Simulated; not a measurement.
# linear Sb chain: one bond drawn out, part 2 of 4

How fast does the current decay across a gap in a linear Sb chain?

DFT LDA, plane waves, PAW; relaxation of a chain's period (the session's first sound run).

So far. Step 2 (Relaxation of atoms and period): The cell's length comes to 2.654 Å with no moment.

## (3) Bands of the perfect wire

This step: DFT LDA, plane waves, PAW; channels and complex bands of a perfect chain.

At the relaxed period the Bloch states of the perfect chain are found at each energy: those that move forward count the open channels, and those that decay describe how a disturbance dies away inside the wire itself. An energy step of 0.035 eV is under the 0.039 eV that the program asks for its thermal average at 300 K.

input.yaml reads:

```yaml
crystal:
  lattice:
    - [7.5, 0.0, 0.0]
    - [0.0, 7.5, 0.0]
    - [0.0, 0.0, 2.6541898471]
  atoms:
    - { symbol: Sb, position: [0.5, 0.5, 0.0] }
kpoints:
  mp_grid: { grid: [1, 1, 31] }
scf:
  occupations: { method: fermi_dirac, width: 0.05 }
hamiltonian:
  xc: lda
output:
  transmission:
    e_range: [-2, 2]
    de: 0.035
    kmesh: [1, 1]
    reduced_basis: true
    leads: [[0, 0]]
```

Started as:

```console
dft run input.yaml --threads 4 --pin off --max-ram 8192MiB --backend cpu --events-out ev --progress --plain --runs-dir out
```

Numbers of over 12 decimals in the logs are rounded to 6 here.

The log of the run:

```text
[...]
Crystal: 1 atoms, lattice volume = 149.298 Å³
Basis set: ecut = 420 eV, 3009 PW (Γ)
Bands: 12, of which v1, the nominal top of the filled ones, is band 8 counted from 1 (7 counted from 0)
Symmetry: 16 space group operations
[...]
k-points: 16 of 31
[...]
SCF iter   1: F=—  HF=-6334.337163 eV  |F-HF|=—  |Δ(HF+E_count)|=         —  Δρ=3.88e-3  dr2=2.00e-2  ethr=1.77e-3  ⟨swp⟩=6.2  Hψ=1382  notcnv=0
[...]
SCF iter   6: F=-6334.330837 eV  HF=-6334.330837 eV  |F-HF|=4.28e-9  |Δ(HF+E_count)|=   1.43e-7  Δρ=2.39e-6  dr2=1.75e-8  ethr=6.67e-10  ⟨swp⟩=5.2  Hψ=785  notcnv=0
SCF 1 converged in 6 iterations: F = -6334.330837 eV  dr2 = 1.75e-8
[...]
transmission: 4 of 24 steps passed
transmission: 8 of 24 steps passed
[...]
transmission: 24 of 24 steps passed
SCF converged after 6 iterations
Free energy (F): -6334.330837 eV
[...]
Internal energy: -6334.318871 eV  (E = F + TS)
E sigma→0 (E₀):  -6334.324854 eV
Entropy (-TS):   -0.011966 eV (-11.966 meV/atom)
Fermi energy:    -2.095793 eV
[...]
--- Band table (eV; the first three rows and the last of 16) ---
  k-point 0: bands = [... 4 lower, -30.6904, -12.8522, -3.9766, -3.9766, 1.2566, 2.6404, 3.7372, 4.6235]
  k-point 1: bands = [... 4 lower, -30.6928, -12.8298, -3.9521, -3.9521, 1.2778, 2.6621, 3.7584, 4.6460]
  k-point 2: bands = [... 4 lower, -30.7001, -12.7625, -3.8788, -3.8788, 1.3413, 2.7271, 3.8220, 4.7135]
  k-point 15: bands = [... 4 lower, -30.5608, -7.7363, -6.3792, 0.0450, 0.0450, 4.2798, 4.2798, 6.1262]
--- Transmission ---
  basis      : 497 plane waves across, 4 finite elements along
  points     : 1, standing for a mesh of 1 x 1
  filling    : by the input's occupations and mesh, since the crystals that have channels conduct as metals do. If one of these is a semiconductor, that mesh has misplaced its level
  energies   : 115 from -2.000000 to 1.990000 eV about the Fermi level, 0.035000 eV apart; the leads are filled to 0.000000 eV, and channels, transmission and decay are at -0.005000 eV
  crystal 0  : Sb1, at the sites [0, 0], period 2.6542 Å: whole cells are its period
    offset         : up to 0.0000 Å between an atom of the period and one for which it stands
    filled         : 34.7 meV over the level at which it is neutral
    channels       : 3.000000e0 a spin
    conductance    : 4.1323e14 S/m² at 300 K; may be off by some 0.0 % by where its bands' edges are placed, 0.0 % from the distance to neutral
```

Elapsed: 11 s, on 4 threads of Intel Xeon Platinum 8375C at 2.90GHz (Ice Lake), shared host; peak memory 0.54 GiB; 37 s of CPU time.

In the SCF lines HF is the Harris–Foulkes energy and dr2 the Hartree energy of the density residual, in eV; the loop may stop once dr2 is under the threshold and the program's other checks hold. Hψ counts applications of the Hamiltonian.

This step gave:

```yaml
channels_at_the_energy_nearest_the_fermi_level_one_spin: 3
conductance_of_the_lead_as_this_run_defines_it: 3.000 G₀
band_gap: 0 eV
```

Open channels of the lead, one spin against energy, zero at the Fermi level:

energy (eV), open channels of the lead, one spin and a bar from the least value:
```
   -2.000       1.00 
   -1.895       1.00 
   -1.790       3.00 ##############################
   -1.685       3.00 ##############################
   -1.615       3.00 ##############################
   -1.510       3.00 ##############################
   -1.405       3.00 ##############################
   -1.300       3.00 ##############################
   -1.195       3.00 ##############################
   -1.090       3.00 ##############################
   -0.985       3.00 ##############################
   -0.915       3.00 ##############################
   -0.810       3.00 ##############################
   -0.705       3.00 ##############################
   -0.600       3.00 ##############################
   -0.495       3.00 ##############################
   -0.390       3.00 ##############################
   -0.285       3.00 ##############################
   -0.215       3.00 ##############################
   -0.110       3.00 ##############################
   -0.005       3.00 ##############################
    0.100       3.00 ##############################
    0.205       3.00 ##############################
    0.310       3.00 ##############################
    0.415       3.00 ##############################
    0.485       3.00 ##############################
    0.590       3.00 ##############################
    0.695       3.00 ##############################
    0.800       3.00 ##############################
    0.905       3.00 ##############################
    1.010       3.00 ##############################
    1.115       3.00 ##############################
    1.185       3.00 ##############################
    1.290       3.00 ##############################
    1.395       3.00 ##############################
    1.500       3.00 ##############################
    1.605       3.00 ##############################
    1.710       3.00 ##############################
    1.815       3.00 ##############################
    1.885       3.00 ##############################
```

The slowest values at each energy, most degenerate partners merged, listed up to 1.5 1/Å. Table of Im kz of the slowest decaying states by energy, zero at the Fermi level:

```tsv
energy (eV)	decay 1 (Å⁻¹)	decay 2 (Å⁻¹)	decay 3 (Å⁻¹)	decay 4 (Å⁻¹)
-2.0000	0.168	1.20	1.35	1.46
-1.7550	1.18	1.32	1.44	1.45
-1.5100	1.15	1.30	1.42	1.42
-1.2650	1.12	1.27	1.40	1.40
-0.9850	1.08	1.24	1.37	1.38
-0.7400	1.05	1.21	1.34	1.36
-0.4950	1.02	1.19	1.32	1.34
-0.2500	0.988	1.16	1.29	1.31
-0.0050	0.954	1.13	1.27	1.29
0.2400	0.919	1.10	1.24	1.27
0.4850	0.882	1.07	1.21	1.25
0.7650	0.838	1.03	1.18	1.22
1.0100	0.797	1.00	1.15	1.19
1.2550	0.754	0.967	1.12	1.17
1.5000	0.709	0.933	1.09	1.14
1.7450	0.661	0.897	1.06	1.12
```

By hand: the program gives 4.1323 × 10^14 S/m² over the cell's cross-section of 56.25 Å² = 5.625 × 10^-19 m², so one cell conducts 2.324 × 10^-4 S. Divided by G0 = 2e²/h = 7.748 × 10^-5 S this is 3.00 G0, a resistance of 4.30 kΩ.

At the computed energy nearest the Fermi level there are 3 channels a spin, and the thermal average gives 3.00 G₀.

## (4) Transmission between the leads, stretch of the bond -0.2 Å

This step: DFT LDA, plane waves, PAW; transmission of a junction in a chain.

System of this step: linear Sb chain. The cell holds 12 atoms: 12 Sb. Its edges and angles: a = 7.500 Å, b = 7.500 Å, c = 31.650 Å, α = 90.0°, β = 90.0°, γ = 90.0°. Vacuum lies along a and b. The structure's axis is c.

The cell is now read as a scatterer between two semi-infinite leads, named by two sites one period apart. The scattering states in its self-consistent potential are matched to the leads' states at each energy. One point across is taken, as for a wire in vacuum.

input.yaml reads:

```yaml
crystal:
  lattice:
    - [7.5, 0.0, 0.0]
    - [0.0, 7.5, 0.0]
    - [0.0, 0.0, 31.6502781646]
  atoms:
    - { symbol: Sb, position: [0.5, 0.5, 0.0] }
    - { symbol: Sb, position: [0.5, 0.5, 0.083859922] }
    - { symbol: Sb, position: [0.5, 0.5, 0.167719843] }
    - { symbol: Sb, position: [0.5, 0.5, 0.251579765] }
    - { symbol: Sb, position: [0.5, 0.5, 0.335439687] }
    - { symbol: Sb, position: [0.5, 0.5, 0.419299608] }
    - { symbol: Sb, position: [0.5, 0.5, 0.49684047] }
    - { symbol: Sb, position: [0.5, 0.5, 0.580700392] }
    - { symbol: Sb, position: [0.5, 0.5, 0.664560313] }
    - { symbol: Sb, position: [0.5, 0.5, 0.748420235] }
    - { symbol: Sb, position: [0.5, 0.5, 0.832280157] }
    - { symbol: Sb, position: [0.5, 0.5, 0.916140078] }
kpoints:
  mp_grid: { grid: [1, 1, 4] }
scf:
  occupations: { method: fermi_dirac, width: 0.05 }
hamiltonian:
  xc: lda
output:
  transmission:
    e_range: [-2, 2]
    de: 0.035
    kmesh: [1, 1]
    reduced_basis: true
    leads: [[11, 0]]
  dos: { projected: true, e_range: [-4, 3] }
  write_potential: true
  write_density: true
  volumetric_format: npy
```

The log of the run:

```text
[...]
Crystal: 12 atoms, lattice volume = 1780.328 Å³
Basis set: ecut = 420 eV, 34785 PW (Γ)
Bands: 108, of which v1, the nominal top of the filled ones, is band 90 counted from 1 (89 counted from 0)
Symmetry: 16 space group operations
[...]
k-points: 3 of 4
[...]
SCF iter   1: F=—  HF=-76011.885073 eV  |F-HF|=—  |Δ(HF+E_count)|=         —  Δρ=3.77e-3  dr2=2.09e-1  ethr=1.77e-3  ⟨swp⟩=6.0  Hψ=1164  notcnv=0  defer=8
[...]
SCF iter   8: F=-76011.841965 eV  HF=-76011.841965 eV  |F-HF|=1.14e-9  |Δ(HF+E_count)|=   1.02e-8  Δρ=5.31e-7  dr2=7.50e-9  ethr=5.56e-11  ⟨swp⟩=4.0  Hψ=779  notcnv=0
SCF 1 converged in 8 iterations: F = -76011.841965 eV  dr2 = 7.50e-9
[...]
transmission: 40 of 240 steps passed
transmission: 80 of 240 steps passed
[...]
transmission: 240 of 240 steps passed
WARN: The output density's exchange-correlation potential varies sharply where the density is thin. Do not read a vacuum level from v_tot or v_xc, or from such a field of the output density. On a cell that repeats whose density bears no net charge and no dipole along the vacuum's axis use v_es (v_loc + v_h of the components); under efield.dipole_correction with no amplitude use v_es + v_field, which holds any externa [...]
SCF converged after 8 iterations
Free energy (F): -76011.841965 eV
[...]
Internal energy: -76011.756734 eV  (E = F + TS)
E sigma→0 (E₀):  -76011.799350 eV
Entropy (-TS):   -0.085231 eV (-7.103 meV/atom)
Fermi energy:    -2.080097 eV
[...]
--- Band table (eV) ---
  k-point 0: bands = [... 86 lower, -2.5563, -2.4918, -2.4918, -2.2702, -2.1494, -1.5433, -1.5433, -1.4749, ... 14 higher]
  k-point 1: bands = [... 86 lower, -2.7437, -2.7437, -2.2881, -2.2881, -1.7800, -1.7800, -1.5357, -1.2326, ... 14 higher]
  k-point 2: bands = [... 86 lower, -2.9085, -2.9085, -2.0637, -2.0637, -2.0163, -2.0163, -0.9910, -0.9910, ... 14 higher]
--- Transmission ---
  basis      : 497 plane waves across, 40 finite elements along
  points     : 1, standing for a mesh of 1 x 1
[...]
crystal 0  : Sb1, at the sites [11, 0], period 2.6542 Å, over 31.85 Å; its Hamiltonian steps by up to 21.9 meV
[...]
filled         : 14.1 meV under the level at which it is neutral
    channels       : 3.000000e0 a spin
[...]
junction   : crystal 0 to crystal 0, -0.63 to 28.37 Å
    transmission   : 2.937251e0 a spin
    error estimate : 3.767824e-4 a spin from the reduction of the transverse basis, at the most 2.933058e-3 at -1.685000 eV
    conductance    : 4.0454e14 S/m² at 300 K (4.0453e14 on every other energy)
    error estimate : 0.0 % from the energy spacing and 0.0 % from band edges of the leads and from resonances (wavevectors taken as independent; lower de), 0.0 % from the reduction of the transverse basis, 0.0 % from the steps of its leads' Hamiltonians or their offsets (lay more layers), 0.0 % from the distance to neutral
    resistance     : 5.2054e-5 Ω µm² beyond half of each lead's own
```

It took 41 s on 4 threads; peak memory 2.9 GiB.

This step gave:

```
energy at zero smearing                                      : -76011.7993 eV
transmission at the energy nearest the Fermi level, one spin : 2.937
step of the lead's Hamiltonian                               : 21.9 meV
conductance of the junction                                  : 2.937 G₀
```

Table of transmission, one spin by energy, zero at the Fermi level:

```tsv
energy (eV)	transmission, one spin
-2.000	0.975
-1.895	0.975
-1.790	1.60
-1.685	2.17
-1.615	2.35
-1.510	2.52
-1.405	2.62
-1.300	2.68
-1.195	2.72
-1.090	2.74
-0.985	2.75
-0.915	2.76
-0.810	2.78
-0.705	2.81
-0.600	2.84
-0.495	2.87
-0.390	2.90
-0.285	2.92
-0.215	2.93
-0.110	2.93
-0.005	2.94
0.100	2.94
0.205	2.93
0.310	2.92
0.415	2.91
0.485	2.91
0.590	2.90
0.695	2.90
0.800	2.89
0.905	2.89
1.010	2.89
1.115	2.89
1.185	2.89
1.290	2.89
1.395	2.88
1.500	2.88
1.605	2.86
1.710	2.85
1.815	2.82
1.885	2.79
```

Open channels of the lead, one spin against energy, zero at the Fermi level:

```tsv
energy (eV)	open channels of the lead, one spin
-2.000	1
-1.895	1
-1.790	3
-1.685	3
-1.615	3
-1.510	3
-1.405	3
-1.300	3
-1.195	3
-1.090	3
-0.985	3
-0.915	3
-0.810	3
-0.705	3
-0.600	3
-0.495	3
-0.390	3
-0.285	3
-0.215	3
-0.110	3
-0.005	3
0.100	3
0.205	3
0.310	3
0.415	3
0.485	3
0.590	3
0.695	3
0.800	3
0.905	3
1.010	3
1.115	3
1.185	3
1.290	3
1.395	3
1.500	3
1.605	3
1.710	3
1.815	3
1.885	3
```

Projected DOS an atom over height of the atomic layer and energy from the Fermi level. Layers: Sb Sb Sb Sb Sb Sb Sb Sb Sb Sb Sb Sb (hydrogen named only where alone); broadened by a Gaussian of 0.15 eV, since few k-points sample the long cell.

Ten even steps from '_' (0.11 states/eV) to '@' (2.96 states/eV), each cell a mean:
```
..::--::........::--::..
....::::........::::....
::..::::::....::::::..::
::..::::::....::::::..::
..::..::::....::::..::..
::::..::::....::::..::::
::::--::--....--::--::::
::..::..::....::..::..::
--::--::--::::--::--::--
::--::----::::----::--::
--==::==--::::--==::==--
++====**==::::==**====++
**####**--====--**####**
++++======@@@@======++++
__......::++++::......__
________________________
________________________
________________________
________________________
________________________
________________________
________________________
```
Columns: height of the atomic layer (Å) from 5.3e-9 to 29.0; rows upwards: energy from the Fermi level (eV) from -3.98 to 1.47.

By hand: the program gives 4.0454 × 10^14 S/m² over the cell's cross-section of 56.25 Å² = 5.625 × 10^-19 m², so one cell conducts 2.276 × 10^-4 S. Divided by G0 = 2e²/h = 7.748 × 10^-5 S this is 2.94 G0, a resistance of 4.39 kΩ.

The conductance is 2.94 G₀, with 3 channels a spin open in the lead. The lead's Hamiltonian steps by 21.9 meV, which the program lets pass, though it counts in the error estimate.

## (5) Transmission between the leads, stretch of the bond 0.3 Å

The bond is now opened by 0.3 Å, the other bonds kept.

The cell differs from the one that the last finished run ended in (c 31.650 → 32.150 Å).

input.yaml, the sections that differ from step 4:

```yaml
crystal:
  lattice:
    - [7.5, 0.0, 0.0]
    - [0.0, 7.5, 0.0]
    - [0.0, 0.0, 32.1502781646]
  atoms:
    - { symbol: Sb, position: [0.5, 0.5, 0.0] }
    - { symbol: Sb, position: [0.5, 0.5, 0.082555735] }
    - { symbol: Sb, position: [0.5, 0.5, 0.16511147] }
    - { symbol: Sb, position: [0.5, 0.5, 0.247667205] }
    - { symbol: Sb, position: [0.5, 0.5, 0.33022294] }
    - { symbol: Sb, position: [0.5, 0.5, 0.412778675] }
    - { symbol: Sb, position: [0.5, 0.5, 0.504665589] }
    - { symbol: Sb, position: [0.5, 0.5, 0.587221325] }
    - { symbol: Sb, position: [0.5, 0.5, 0.66977706] }
    - { symbol: Sb, position: [0.5, 0.5, 0.752332795] }
    - { symbol: Sb, position: [0.5, 0.5, 0.83488853] }
    - { symbol: Sb, position: [0.5, 0.5, 0.917444265] }
# kpoints, scf, hamiltonian, output: as in step 4
```

The log of the run:

```text
[...]
Crystal: 12 atoms, lattice volume = 1808.453 Å³
Basis set: ecut = 420 eV, 35451 PW (Γ)
Bands: 108, of which v1, the nominal top of the filled ones, is band 90 counted from 1 (89 counted from 0)
Symmetry: 16 space group operations
[...]
k-points: 3 of 4
[...]
SCF iter   1: F=—  HF=-76011.977135 eV  |F-HF|=—  |Δ(HF+E_count)|=         —  Δρ=3.66e-3  dr2=2.62e-1  ethr=1.77e-3  ⟨swp⟩=6.3  Hψ=1138  notcnv=0  defer=9
[...]
SCF iter   8: F=-76011.924515 eV  HF=-76011.924515 eV  |F-HF|=1.37e-9  |Δ(HF+E_count)|=   2.39e-8  Δρ=5.17e-7  dr2=5.39e-9  ethr=5.56e-11  ⟨swp⟩=12.3  Hψ=1015  notcnv=0
SCF 1 converged in 8 iterations: F = -76011.924515 eV  dr2 = 5.39e-9
[...]
transmission: 41 of 246 steps passed
transmission: 82 of 246 steps passed
[...]
transmission: 246 of 246 steps passed
[...]
SCF converged after 8 iterations
Free energy (F): -76011.924515 eV
[...]
Internal energy: -76011.853389 eV  (E = F + TS)
E sigma→0 (E₀):  -76011.888952 eV
Entropy (-TS):   -0.071126 eV (-5.927 meV/atom)
Fermi energy:    -2.140668 eV
[...]
--- Band table (eV) ---
  k-point 0: bands = [... 86 lower, -2.6002, -2.5172, -2.4954, -2.4954, -2.3262, -1.6355, -1.6355, -1.5274, ... 14 higher]
  k-point 1: bands = [... 86 lower, -2.7574, -2.7574, -2.3214, -2.3214, -1.8400, -1.8400, -1.7724, -1.3186, ... 14 higher]
  k-point 2: bands = [... 86 lower, -2.8944, -2.8944, -2.1261, -2.1261, -2.0466, -2.0466, -1.2085, -1.1112, ... 14 higher]
--- Transmission ---
  basis      : 497 plane waves across, 41 finite elements along
  points     : 1, standing for a mesh of 1 x 1
[...]
filled         : 0.2 meV over the level at which it is neutral
    channels       : 3.000000e0 a spin
[...]
junction   : crystal 0 to crystal 0, -0.63 to 28.87 Å
    transmission   : 2.814190e0 a spin
[...]
conductance    : 3.8750e14 S/m² at 300 K (3.8749e14 on every other energy)
[...]
resistance     : 1.6074e-4 Ω µm² beyond half of each lead's own
```

Elapsed: 48 s, on 4 threads; peak memory 3 GiB; 2.9 min of CPU time.

Numbers from this step:

```yaml
energy_at_zero_smearing: -76011.8890 eV
transmission_at_the_energy_nearest_the_fermi_level_one_spin: 2.814
step_of_the_lead_s_hamiltonian: 29.3 meV
conductance_of_the_junction: 2.813 G₀
```

The transmission, one spin by energy, zero at the Fermi level:

```tsv
energy (eV)	transmission, one spin
-2.000	0.932
-1.895	0.933
-1.790	1.23
-1.685	1.65
-1.615	1.82
-1.510	2.01
-1.405	2.17
-1.300	2.29
-1.195	2.37
-1.090	2.41
-0.985	2.42
-0.915	2.43
-0.810	2.46
-0.705	2.49
-0.600	2.55
-0.495	2.62
-0.390	2.68
-0.285	2.74
-0.215	2.77
-0.110	2.80
-0.005	2.81
0.030	2.82
0.100	2.81
0.205	2.80
0.310	2.79
0.415	2.77
0.485	2.75
0.590	2.74
0.695	2.73
0.800	2.72
0.905	2.72
1.010	2.72
1.115	2.72
1.185	2.72
1.290	2.72
1.395	2.70
1.500	2.68
1.605	2.65
1.710	2.61
1.815	2.56
1.885	2.51
```

Projected DOS an atom over height of the atomic layer and energy from the Fermi level. Layers: Sb Sb Sb Sb Sb Sb Sb Sb Sb Sb Sb Sb (hydrogen named only where alone); broadened by a Gaussian of 0.15 eV, since few k-points sample the long cell.

Values in states/eV, 22 rows by 12 columns, each cell a mean:
```
0.67 0.44 0.83 1.04 0.92 0.92 1.04 0.83 0.44 0.67 1.05 1.05
0.68 0.51 0.61 0.76 0.77 0.77 0.76 0.61 0.51 0.68 0.70 0.70
1.02 0.78 0.44 0.80 0.94 0.94 0.80 0.44 0.78 1.02 0.54 0.54
0.83 0.78 0.55 0.78 0.89 0.89 0.78 0.55 0.78 0.83 0.65 0.65
0.49 0.99 0.70 0.61 1.03 1.03 0.61 0.70 0.99 0.49 0.87 0.87
0.61 0.90 0.76 0.63 1.04 1.04 0.63 0.76 0.90 0.61 0.84 0.84
0.92 0.63 1.09 0.53 1.16 1.16 0.53 1.09 0.63 0.92 0.78 0.78
0.92 0.63 1.00 0.57 1.10 1.10 0.57 1.00 0.63 0.92 0.75 0.75
1.07 0.77 1.15 0.66 1.30 1.30 0.66 1.15 0.77 1.07 0.91 0.91
0.79 1.29 0.84 0.92 1.35 1.35 0.92 0.84 1.29 0.79 1.10 1.10
1.13 1.45 0.68 1.33 1.52 1.52 1.33 0.68 1.45 1.13 1.10 1.10
1.60 1.23 1.19 2.09 1.61 1.61 2.09 1.19 1.23 1.60 1.39 1.39
1.80 1.95 2.43 2.50 1.40 1.40 2.50 2.43 1.95 1.80 2.05 2.05
1.69 1.77 1.65 1.26 0.64 0.64 1.26 1.65 1.77 1.69 1.69 1.69
0.46 0.41 0.36 0.30 0.25 0.25 0.30 0.36 0.41 0.46 0.50 0.50
0.16 0.13 0.14 0.16 0.20 0.20 0.16 0.14 0.13 0.16 0.19 0.19
0.10 0.09 0.10 0.11 0.12 0.12 0.11 0.10 0.09 0.10 0.10 0.10
0.14 0.17 0.17 0.15 0.14 0.14 0.15 0.17 0.17 0.14 0.11 0.11
0.17 0.20 0.22 0.21 0.21 0.21 0.21 0.22 0.20 0.17 0.15 0.15
0.15 0.18 0.21 0.21 0.24 0.24 0.21 0.21 0.18 0.15 0.13 0.13
0.12 0.13 0.14 0.14 0.15 0.15 0.14 0.14 0.13 0.12 0.12 0.12
0.23 0.21 0.18 0.14 0.14 0.14 0.14 0.18 0.21 0.23 0.24 0.24
```
Columns: height of the atomic layer (Å) from 2.65 to 32.2 (not evenly spaced); rows upwards: energy from the Fermi level (eV) from -3.98 to 1.47.

The conductance is 2.81 G₀, with 3 channels a spin open in the lead. The conductance is 0.96 times that of the last run that gave one. The lead's Hamiltonian steps by 29.3 meV, which the program calls too much for a lead.

(Part 2 of 4 ends here.)

[Logs are printed without paths, hosts, clocks, repeated set-up lines and the standing remarks that a program may print on its own settings, such as how far it seeks lower states.]

[Hosts, paths, dates, database ids (printed as entryN), source tags and the programs' standing remarks are cut or masked in the printed files.]
